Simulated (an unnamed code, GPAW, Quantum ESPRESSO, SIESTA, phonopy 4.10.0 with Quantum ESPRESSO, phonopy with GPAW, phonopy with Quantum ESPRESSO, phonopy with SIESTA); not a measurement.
**MgInH3 (Pm-3m): modes at Γ in several programs**

Wanted: relaxed cell and Γ modes of MgInH3 (Pm-3m), from more than one program.

Main program and level: Quantum ESPRESSO 7.5; DFT LDA, plane waves, GBRV ultrasoft pseudopotentials (first level).

The structure was built from a prototype and need not be the compound's stable phase.

### Step 1. The starting structure

Symmetry: Pm-3m, No. 221, cubic system. Conventional cell: a = 4.057 Å, b = 4.057 Å, c = 4.057 Å, α = 90.00°, β = 90.00°, γ = 90.00°. In has 12 H at 2.87 Å nearest. Nearest to Mg lie 6 H at 2.03 Å. Nearest to H lie 2 Mg at 2.03 Å. Farther neighbours are not listed.

### Step 2. A probe with smearing

A cheap run with smearing and empty bands tells whether the crystal has a gap, which sets the smearing width and the k meshes later on.

This step: DFT LDA, scalar-relativistic, plane waves, PAW; PAW set soft_1 (unnamed code).

Input file input.yaml:

```yaml
crystal:
  lattice:
    - [4.0572, 0.0, 0.0]
    - [0.0, 4.0572, 0.0]
    - [0.0, 0.0, 4.0572]
  atoms:
    - { symbol: In, position: [0.0, 0.0, 0.0] }
    - { symbol: Mg, position: [0.5, 0.5, 0.5] }
    - { symbol: H, position: [0.5, 0.5, 0.0] }
    - { symbol: H, position: [0.5, 0.0, 0.5] }
    - { symbol: H, position: [0.0, 0.5, 0.5] }
kpoints:
  mp_grid: { grid: [4, 4, 4] }
hamiltonian:
  xc: lda
  pseudopotentials: { kind: paw, paw: { folder: soft_1 }, xc_functional: pbe }
scf:
  occupations: { method: gaussian, width: 0.1 }
output:
  forces: true
  stress: true
  eigenvalues: true
```

On the command line:

```bash
$ dft run input.yaml --threads 4 --pin off --max-ram 9216MiB --backend cpu --events-out ev --progress --plain --runs-dir out
```

Numbers of over 12 decimals in the logs are rounded to 6 here.

Output:

```text
Engine: dft, x86_64-unknown-linux-gnu
Pseudopotentials: kind: paw
Pseudopotential: In, paw, valence charge 13, recommended cutoff 420 eV (normal), soft_1/In.paw
Pseudopotential: Mg, paw, valence charge 10, recommended cutoff 420 eV (normal), soft_1/Mg.paw
Pseudopotential: H, paw, valence charge 1, recommended cutoff 420 eV (normal), soft_1/H.paw
Functional definition: SPW92
  exchange = slater_x
  correlation = pw_c
Crystal: 5 atoms, lattice volume = 66.785 Å³
Basis set: ecut = 420 eV, 1309 PW (Γ)
Bands: 18, of which v1, the nominal top of the filled ones, is band 13 counted from 1 (12 counted from 0)
Symmetry: 48 space group operations
Space group: Pm-3m (ITA 221), of the structure as read, at distance tolerance 4.1e-5 Å
k-points: 10 of 64
Non-local potential: In, projectors of the file, l = 0: 2, l = 1: 2, l = 2: 2, l = 3: 1
Non-local potential: Mg, projectors of the file, l = 0: 3, l = 1: 2, l = 2: 1
[...]
--- Forces (eV/Å), atoms counted from 1 ---
  atom   1  In     0.00000000     0.00000000     0.00000000
  atom   2  Mg     0.00000000    -0.00000000    -0.00000000
  atom   3  H     -0.00000000    -0.00000000    -0.00000000
  atom   4  H     -0.00000000    -0.00000000    -0.00000000
  atom   5  H      0.00000000    -0.00000000     0.00000000
  max |Σ_I F_I| component: 4.71e-29 eV/Å
--- Stress (GPa, compression-positive) ---
       -4.640823       0.000000       0.000000
        0.000000      -4.640823       0.000000
        0.000000       0.000000      -4.640823
  P = ⅓ Tr σ = -4.6408 GPa (-46.408 kbar)
--- Band table (eV; the first three rows and the last of 10) ---
  k-point 0: bands = [... 9 lower, -3.3076, 3.7094, 3.7094, 4.8830, 6.8859, 6.8859, 6.8859, 14.4874, ... 1 higher]
  k-point 1: bands = [... 9 lower, -2.7437, 1.5813, 3.8155, 4.7313, 7.4564, 7.4564, 9.5686, 12.1782, ... 1 higher]
  k-point 2: bands = [... 9 lower, -1.1628, -0.9683, 3.9302, 5.0479, 8.6219, 8.6219, 10.0343, 10.0343, ... 1 higher]
  k-point 9: bands = [... 9 lower, 2.1154, 2.1154, 2.1154, 2.3327, 5.0926, 5.0926, 5.0926, 5.9490, ... 1 higher]
[key lines of the parts left out:]
SCF converged after 7 iterations
Free energy (F): -7404.984083 eV
Fermi energy:    5.070376 eV
```

It took 1.3 s on 4 threads of Intel Xeon Platinum 8488C (Sapphire Rapids), shared host; peak memory 0.35 GiB; 1.8 s of CPU time.

Numbers from this step:

- pressure: -4.641 GPa
- volume per atom: 13.36 Å³
- gap on the k-mesh: 0.04467 eV

A gap of 0.045 eV on this mesh is too small to trust, so smearing is kept; the start stands at -4.6 GPa.

### Step 3. The level's own cell, Quantum ESPRESSO LDA

A level has its own equilibrium cell, which is sought here; levels that aren't relaxed below take the first one's cell. Plane waves with GBRV ultrasoft potentials: the basis doesn't move with the atoms and converges with the cutoff.

This step: DFT LDA, plane waves, GBRV ultrasoft pseudopotentials (Quantum ESPRESSO 7.5).

Input file relax.py:

```python
import os
import numpy as np
from ase.io import read, write
from ase.calculators.espresso import Espresso, EspressoProfile
from ase.constraints import FixSymmetry
from ase.optimize import BFGS
from ase.filters import FrechetCellFilter

def calculator(label):
    return Espresso(profile=EspressoProfile(command='mpirun -n 4 pw.x -nk 4', pseudo_dir=os.path.abspath('pseudo')), directory=label,
                    pseudopotentials={'In': 'In.upf', 'Mg': 'Mg.upf', 'H': 'H.upf'}, kpts=(10, 10, 10),
                    input_data=dict(ecutwfc=61.0, ecutrho=366.0, occupations='smearing', smearing='fd', degauss=0.00735, conv_thr=1e-10,
                                    mixing_beta=0.7, electron_maxstep=200, tprnfor=True, tstress=True))

atoms = read('POSCAR')
atoms.set_constraint(FixSymmetry(atoms, symprec=1e-3))
atoms.calc = calculator('relax')
opt = BFGS(FrechetCellFilter(atoms), trajectory='relax.traj')
if not opt.run(fmax=0.002, steps=80):
    raise RuntimeError('relaxation not converged')
print('cell', atoms.cell.cellpar().round(4), 'volume per atom', round(atoms.get_volume() / len(atoms), 4))
```

Input file POSCAR:

```
In Mg H 
 1.0000000000000000
     4.0571999999999999    0.0000000000000000    0.0000000000000000
     0.0000000000000000    4.0571999999999999    0.0000000000000000
     0.0000000000000000    0.0000000000000000    4.0571999999999999
 In  Mg  H  
   1   1   3
Direct
  0.0000000000000000  0.0000000000000000  0.0000000000000000
  0.5000000000000000  0.5000000000000000  0.5000000000000000
  0.5000000000000000  0.5000000000000000  0.0000000000000000
  0.5000000000000000  0.0000000000000000  0.5000000000000000
  0.0000000000000000  0.5000000000000000  0.5000000000000000
```

On the command line:

```bash
$ python relax.py
```

Output:

```text
[clock times left out]
Step          Energy          fmax
BFGS:    0    -3558.917129        0.421054
BFGS:    1    -3558.923936        0.411644
BFGS:    2    -3559.053109        0.076504
BFGS:    3    -3559.053286        0.007719
BFGS:    4    -3559.053798        0.000233
cell [ 3.8613  3.8613  3.8613 90.     90.     90.    ] volume per atom 11.5138
```

The steps of the relaxation:

```tsv
step	energy less that of the first step (eV)	volume (Å³)
1	0.0000	66.79
2	-0.0068	66.54
3	-0.1360	59.02
4	-0.1362	57.42
5	-0.1367	57.57
```

```tsv
conventional cell, symmetrised	before	after	change
a (Å)	4.057	3.861	-4.8 %
b (Å)	4.057	3.861	-4.8 %
c (Å)	4.057	3.861	-4.8 %
volume (Å³/atom)	13.36	11.51	-13.8 %
```

Final coordinates:

```
CELL_PARAMETERS angstrom
3.86127 0.00000 0.00000
0.00000 3.86127 0.00000
0.00000 0.00000 3.86127
ATOMIC_POSITIONS crystal
In 0.00000 0.00000 0.00000
Mg 0.50000 0.50000 0.50000
H 0.50000 0.50000 0.00000
H 0.50000 0.00000 0.50000
H 0.00000 0.50000 0.50000
```

Numbers from this step:

- volume per atom: 11.51 Å³

The cutoff is raised for this step, since the stress converges more slowly than the forces and a low one would shrink the cell.

### Step 4. Forces on displaced atoms, Quantum ESPRESSO LDA (own cell)

At the zone centre all cells move alike, so single atoms of the unit cell are moved, by 0.01 Å along the few directions that symmetry leaves unlike.

Input file forces.py:

```python
import os
import numpy as np
from ase.io import read, write
from ase.calculators.espresso import Espresso, EspressoProfile
from glob import glob

def calculator(label):
    return Espresso(profile=EspressoProfile(command='mpirun -n 4 pw.x -nk 4', pseudo_dir=os.path.abspath('pseudo')), directory=label,
                    pseudopotentials={'In': 'In.upf', 'Mg': 'Mg.upf', 'H': 'H.upf'}, kpts=(10, 10, 10),
                    input_data=dict(ecutwfc=45.0, ecutrho=270.0, occupations='smearing', smearing='fd', degauss=0.00735, conv_thr=1e-10,
                                    mixing_beta=0.7, electron_maxstep=200, tprnfor=True, tstress=False))

forces = []
for name in sorted(glob('POSCAR-*')):
    atoms = read(name, format='vasp')
    atoms.calc = calculator(name.replace('POSCAR', 'disp'))
    forces.append(atoms.get_forces())
    print(name, 'energy', round(atoms.get_potential_energy(), 6), 'eV  largest force', round(float(abs(forces[-1]).max()), 5), 'eV/A', flush=True)
np.save('forces.npy', np.array(forces))
```

Input file POSCAR:

```
In Mg H 
 1.0000000000000000
     3.8612687999999986    0.0000000000000000    0.0000000000000000
     0.0000000000000000    3.8612687999999986    0.0000000000000000
     0.0000000000000000    0.0000000000000000    3.8612687999999986
 In  Mg  H  
   1   1   3
Direct
  0.0000000000000000  0.0000000000000000  0.0000000000000000
  0.4999999999999999  0.4999999999999999  0.4999999999999999
  0.4999999999999999  0.4999999999999999  0.0000000000000000
  0.4999999999999999  0.0000000000000000  0.4999999999999999
  0.0000000000000000  0.4999999999999999  0.4999999999999999
```

Input file displace.py:

```python
import phonopy
from phonopy.interface.calculator import read_crystal_structure, write_supercells_with_displacements

cell, info = read_crystal_structure('POSCAR', interface_mode='vasp')
ph = phonopy.Phonopy(cell, supercell_matrix=[1, 1, 1], primitive_matrix='P')
ph.generate_displacements(distance=0.01)
write_supercells_with_displacements('vasp', ph.supercell, ph.supercells_with_displacements)
ph.save('phonopy_disp.yaml')
print(len(ph.supercells_with_displacements), 'displaced supercells of', len(ph.supercell), 'atoms')
```

On the command line:

```bash
$ python displace.py
$ python forces.py
```

Output:

```text
POSCAR-001 energy -3559.022282 eV  largest force 0.01233 eV/A
POSCAR-002 energy -3559.022061 eV  largest force 0.05503 eV/A
POSCAR-003 energy -3559.022196 eV  largest force 0.04405 eV/A
```

The largest force components lie between 0.012 and 0.055 eV/Å. The forces are taken at 45 Ry, well under the cutoff of the relaxation, so they carry a larger basis error.

### Step 5. From forces to phonons, Quantum ESPRESSO LDA (own cell)

Forces over shifts give the constants, symmetry fills in the rest, and the drift of the forces is removed so that the acoustic modes vanish at Γ.

Input file phonons.py:

```python
import numpy as np
import phonopy

ph = phonopy.load('phonopy_disp.yaml', produce_fc=False, is_nac=False)
f = np.load('forces.npy')
ph.forces = f - f.mean(axis=1, keepdims=True)
ph.produce_force_constants()
ph.symmetrize_force_constants()
ph.run_qpoints([[0, 0, 0]])
print('THz', np.round(ph.qpoints.frequencies[0], 3))
ph.set_irreps([0, 0, 0], degeneracy_tolerance=0.05)
ph.show_irreps()
```

On the command line:

```bash
$ python phonons.py
```

Output:

```text
THz [-6.179 -6.179 -6.179 -0.     0.     0.     6.845  6.845  6.845 14.129
 14.129 14.129 39.821 39.821 39.821]

-------------------------------
  Irreducible representations
-------------------------------
q-point: [0. 0. 0.]
Point group: m-3m
Point group at q-point: m-3m

Original rotation matrices:

     1         2         3         4         5         6
 --------  --------  --------  --------  --------  --------
  1  0  0  -1  0  0   0 -1  0   0  1  0  -1  0  0   1  0  0
  0  1  0   0 -1  0   1  0  0  -1  0  0   0 -1  0   0  1  0
  0  0  1   0  0 -1   0  0  1   0  0 -1   0  0  1   0  0 -1

     7         8         9        10        11        12
 --------  --------  --------  --------  --------  --------
  0  1  0   0 -1  0   1  0  0  -1  0  0   0 -1  0   0  1  0
 -1  0  0   1  0  0   0 -1  0   0  1  0  -1  0  0   1  0  0
  0  0  1   0  0 -1   0  0 -1   0  0  1   0  0 -1   0  0  1

    13        14        15        16        17        18
 --------  --------  --------  --------  --------  --------
 -1  0  0   1  0  0   0  1  0   0 -1  0   0  0  1   0  0 -1
  0  1  0   0 -1  0   1  0  0  -1  0  0   1  0  0  -1  0  0
  0  0 -1   0  0  1   0  0 -1   0  0  1   0  1  0   0 -1  0

    19        20        21        22        23        24
 --------  --------  --------  --------  --------  --------
  0  0  1   0  0 -1   0  0  1   0  0 -1   0  0  1   0  0 -1
  0 -1  0   0  1  0  -1  0  0   1  0  0   0  1  0   0 -1  0
  1  0  0  -1  0  0   0 -1  0   0  1  0  -1  0  0   1  0  0

    25        26        27        28        29        30
 --------  --------  --------  --------  --------  --------
  0  0 -1   0  0  1   0  0 -1   0  0  1   0  0 -1   0  0  1
  1  0  0  -1  0  0   0 -1  0   0  1  0  -1  0  0   1  0  0
  0 -1  0   0  1  0  -1  0  0   1  0  0   0  1  0   0 -1  0

    31        32        33        34        35        36
 --------  --------  --------  --------  --------  --------
  0  0 -1   0  0  1   0  1  0   0 -1  0   1  0  0  -1  0  0
[...]
37        38        39        40        41        42
 --------  --------  --------  --------  --------  --------
[...]
43        44        45        46        47        48
 --------  --------  --------  --------  --------  --------
[...]
Transformation matrix:

 1.000  0.000  0.000
 0.000  1.000  0.000
 0.000  0.000  1.000

Rotation matrices after transformation matrix:

     E         i        C4        S4       C4^2       sgh
 --------  --------  --------  --------  --------  --------
[...]
C4        S4       C4^2       sgh       C2        sgd
 --------  --------  --------  --------  --------  --------
[...]
C4^2       sgh       C2        sgd       C3        S6
 --------  --------  --------  --------  --------  --------
[...]
C2        sgd       C3        S6        C4        S4
 --------  --------  --------  --------  --------  --------
[...]
C3        S6        C2        sgd       C3        S6
 --------  --------  --------  --------  --------  --------
[...]
C4        S4        C3        S6        C4        S4
 --------  --------  --------  --------  --------  --------
[...]
0  1  0   0 -1  0   0  0  1   0  0 -1   0  0  1   0  0 -1
  1  0  0  -1  0  0   1  0  0  -1  0  0   0 -1  0   0  1  0

    C3        S6        C2        sgd       C3        S6
 --------  --------  --------  --------  --------  --------
  0 -1  0   0  1  0  -1  0  0   1  0  0   0 -1  0   0  1  0
  0  0  1   0  0 -1   0  0  1   0  0 -1   0  0 -1   0  0  1
 -1  0  0   1  0  0   0  1  0   0 -1  0   1  0  0  -1  0  0

    C2        sgd       C3        S6        C4        S4
 --------  --------  --------  --------  --------  --------
 -1  0  0   1  0  0   0  1  0   0 -1  0   1  0  0  -1  0  0
  0  0 -1   0  0  1   0  0 -1   0  0  1   0  0 -1   0  0  1
  0 -1  0   0  1  0  -1  0  0   1  0  0   0  1  0   0 -1  0

Character table:

  1 (  -6.179): T1u
    ( 3,   0.0) ( 3, 180.0) ( 1,   0.0) ( 1, 180.0) ( 1, 180.0) ( 1,   0.0)
    ( 1,   0.0) ( 1, 180.0) ( 1, 180.0) ( 1,   0.0) ( 1, 180.0) ( 1,   0.0)
    ( 1, 180.0) ( 1,   0.0) ( 1, 180.0) ( 1,   0.0) ( 0,   0.0) ( 0,   0.0)
    ( 1, 180.0) ( 1,   0.0) ( 0,   0.0) ( 0,   0.0) ( 1,   0.0) ( 1, 180.0)
    ( 0,   0.0) ( 0,   0.0) ( 1, 180.0) ( 1,   0.0) ( 0,   0.0) ( 0,   0.0)
    ( 1,   0.0) ( 1, 180.0) ( 0,   0.0) ( 0,   0.0) ( 1,   0.0) ( 1, 180.0)
    ( 0,   0.0) ( 0,   0.0) ( 1, 180.0) ( 1,   0.0) ( 0,   0.0) ( 0,   0.0)
    ( 1, 180.0) ( 1,   0.0) ( 0,   0.0) ( 0,   0.0) ( 1,   0.0) ( 1, 180.0)

  4 (  -0.000): T1u
    ( 3,   0.0) ( 3, 180.0) ( 1,   0.0) ( 1, 180.0) ( 1, 180.0) ( 1,   0.0)
    ( 1,   0.0) ( 1, 180.0) ( 1, 180.0) ( 1,   0.0) ( 1, 180.0) ( 1,   0.0)
    ( 1, 180.0) ( 1,   0.0) ( 1, 180.0) ( 1,   0.0) ( 0,   0.0) ( 0,   0.0)
    ( 1, 180.0) ( 1,   0.0) ( 0,   0.0) ( 0,   0.0) ( 1,   0.0) ( 1, 180.0)
    ( 0,   0.0) ( 0,   0.0) ( 1, 180.0) ( 1,   0.0) ( 0,   0.0) ( 0,   0.0)
    ( 1,   0.0) ( 1, 180.0) ( 0,   0.0) ( 0,   0.0) ( 1,   0.0) ( 1, 180.0)
    ( 0,   0.0) ( 0,   0.0) ( 1, 180.0) ( 1,   0.0) ( 0,   0.0) ( 0,   0.0)
    ( 1, 180.0) ( 1,   0.0) ( 0,   0.0) ( 0,   0.0) ( 1,   0.0) ( 1, 180.0)

  7 (   6.845): T1u
[...]
10 (  14.129): T2u
[...]
13 (  39.821): T1u
    ( 3,   0.0) ( 3, 180.0) ( 1,   0.0) ( 1, 180.0) ( 1, 180.0) ( 1,   0.0)
    ( 1,   0.0) ( 1, 180.0) ( 1, 180.0) ( 1,   0.0) ( 1, 180.0) ( 1,   0.0)
    ( 1, 180.0) ( 1,   0.0) ( 1, 180.0) ( 1,   0.0) ( 0,   0.0) ( 0,   0.0)
    ( 1, 180.0) ( 1,   0.0) ( 0,   0.0) ( 0,   0.0) ( 1,   0.0) ( 1, 180.0)
    ( 0,   0.0) ( 0,   0.0) ( 1, 180.0) ( 1,   0.0) ( 0,   0.0) ( 0,   0.0)
    ( 1,   0.0) ( 1, 180.0) ( 0,   0.0) ( 0,   0.0) ( 1,   0.0) ( 1, 180.0)
    ( 0,   0.0) ( 0,   0.0) ( 1, 180.0) ( 1,   0.0) ( 0,   0.0) ( 0,   0.0)
    ( 1, 180.0) ( 1,   0.0) ( 0,   0.0) ( 0,   0.0) ( 1,   0.0) ( 1, 180.0)
```

Worked out from the results:

- highest optical zone-centre mode (no LO-TO term): 1328 cm⁻¹
- lowest optical zone-centre mode: -206.1 cm⁻¹

No LO-TO term; unit eigenvectors of the mass-weighted matrix. The modes at Γ (shares of kinetic energy by element, %) (negative means imaginary):

```tsv
mode	frequency (cm⁻¹)	symmetry	In %	Mg %	H %
1	-206.1	T1u	10	16	75
2	-206.1	T1u	10	16	75
3	-206.1	T1u	10	16	75
4	0.0	T1u	81	17	2
5	0.0	T1u	81	17	2
6	0.0	T1u	81	17	2
7	228.3	T1u	10	65	25
8	228.3	T1u	10	65	25
9	228.3	T1u	10	65	25
10	471.3	T2u	0	0	100
11	471.3	T2u	0	0	100
12	471.3	T2u	0	0	100
13	1328.3	T1u	0	2	98
14	1328.3	T1u	0	2	98
15	1328.3	T1u	0	2	98
```

Displacements in mode 2 (-206.1 cm⁻¹), the largest set to 1:
```
In1 -0.05  0.00  0.00
Mg2  0.13  0.00  0.00
H3   1.00  0.00  0.00
H4   1.00  0.00  0.00
H5   0.33  0.00  0.00
```

Displacements in mode 7 (228.3 cm⁻¹), the largest set to 1:
```
In1 -0.08  0.00  0.00
Mg2  0.47  0.00  0.00
H3  -1.00  0.00  0.00
H4  -1.00  0.00  0.00
H5   0.08  0.00  0.00
```

The lowest optical mode at Γ is imaginary, 206i cm⁻¹.

### Step 6. The level's own cell, GPAW LDA

A level has its own equilibrium cell, which is sought here; levels that aren't relaxed below take the first one's cell. Plane waves don't move with the atoms and converge with the cutoff; the PAW setups add fixed atomic parts.

This step: DFT LDA, scalar-relativistic, plane waves, GPAW PAW setups (GPAW 26.7.0).

Input file relax.py:

```python
import os
import numpy as np
from ase.io import read, write
from gpaw import GPAW, PW, FermiDirac
from ase.constraints import FixSymmetry
from ase.optimize import BFGS
from ase.filters import FrechetCellFilter

def calculator(label):
    return GPAW(mode=PW(850), xc='LDA', kpts={'size': (10, 10, 10), 'gamma': True}, occupations=FermiDirac(0.1),
                convergence={'forces': 1e-4, 'density': 1e-7}, maxiter=200, txt=label + '.txt')

atoms = read('POSCAR')
atoms.set_constraint(FixSymmetry(atoms, symprec=1e-3))
atoms.calc = calculator('relax')
opt = BFGS(FrechetCellFilter(atoms), trajectory='relax.traj')
if not opt.run(fmax=0.002, steps=80):
    raise RuntimeError('relaxation not converged')
print('cell', atoms.cell.cellpar().round(4), 'volume per atom', round(atoms.get_volume() / len(atoms), 4))
```

POSCAR is that of step 4.

On the command line:

```bash
$ mpirun -n 4 gpaw python relax.py
```

Output:

```text
[clock times left out]
Step          Energy          fmax
BFGS:    0      -15.302046        0.026927
BFGS:    1      -15.302078        0.026211
BFGS:    2      -15.302666        0.000084
cell [ 3.8725  3.8725  3.8725 90.     90.     90.    ] volume per atom 11.6142
cell [ 3.8725  3.8725  3.8725 90.     90.     90.    ] volume per atom 11.6142
cell [ 3.8725  3.8725  3.8725 90.     90.     90.    ] volume per atom 11.6142
cell [ 3.8725  3.8725  3.8725 90.     90.     90.    ] volume per atom 11.6142
```

Relaxation path:

```tsv
step	energy less that of the first step (eV)	volume (Å³)
1	0.0000	57.57
2	0.0000	57.58
3	-0.0006	58.07
```

```tsv
conventional cell, symmetrised	before	after	change
a (Å)	3.861	3.872	+0.3 %
b (Å)	3.861	3.872	+0.3 %
c (Å)	3.861	3.872	+0.3 %
volume (Å³/atom)	11.51	11.61	+0.9 %
```

Final coordinates:

```
CELL_PARAMETERS angstrom
3.87246 0.00000 0.00000
0.00000 3.87246 0.00000
0.00000 0.00000 3.87246
ATOMIC_POSITIONS crystal
In 0.00000 0.00000 0.00000
Mg 0.50000 0.50000 0.50000
H 0.50000 0.50000 0.00000
H 0.50000 0.00000 0.50000
H 0.00000 0.50000 0.50000
```

Numbers from this step:

| Property | Result |
| --- | --- |
| volume per atom | 11.61 Å³ |

Its volume is 0.9 % above that of the first level. The cutoff is raised for this step, since the stress converges more slowly than the forces and a low one would shrink the cell.

[end of part 1 of 2]

[Host names and launcher messages were left out of these logs when they were recorded.]

[Logs are printed without paths, hosts, clocks, repeated set-up lines and the standing remarks that a program may print on its own settings, such as how far it seeks lower states.]

[Hosts, paths, dates, database ids (printed as entryN), source tags and the programs' standing remarks are cut or masked in the printed files.]
